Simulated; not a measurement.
Entries from a set of simulations; values are calculated unless marked as measured.

```
A hypothetical structure for Li2Re
1.0
     4.79143    0.00000    0.00000
    -2.39571    4.14950    0.00000
     0.00000    0.00000    4.78819
Re Li
2 4
Direct
  0.00000 0.00000 0.75000
  0.00000 0.00000 0.25000
  0.66667 0.33333 0.75000
  0.33333 0.66667 0.75000
  0.33333 0.66667 0.25000
  0.66667 0.33333 0.25000
# method: DFT, PBE, plane-wave PAW, files of the set soft_1, scalar-relativistic, no spin, cell and ions relaxed at zero pressure; PAW set soft_1 (and 1 further level or step)
# program: unnamed code
# settings of one run: cutoff 420 eV, 8×8×4 k-mesh, Fermi-Dirac occupations, smearing width 0.05 eV, PAW set soft 1
# cost: 2 runs, 36 s in all on 4 threads of Arm Neoverse V1, shared host (the runs of this entry)
# notes: Bands cross the Fermi level, so it is a metal or semimetal at this level. Spin-orbit coupling is left out, which can matter for elements this heavy. The runs have no spin, and magnetism wasn’t tested.
# space group, relaxed: P6/mmm
# conventional cell: a = 4.791, b = 4.791, c = 2.394 Å; α = 90.0°, β = 90.0°, γ = 120.0°
# volume per atom: 15.87 Å³ (guess 19.97)
```

[Logs are printed without paths, hosts, clocks, repeated set-up lines and the standing remarks that a program may print on its own settings, such as how far it seeks lower states.]

[Hosts, paths, dates, database ids (printed as entryN), source tags and the programs' standing remarks are cut or masked in the printed files.]
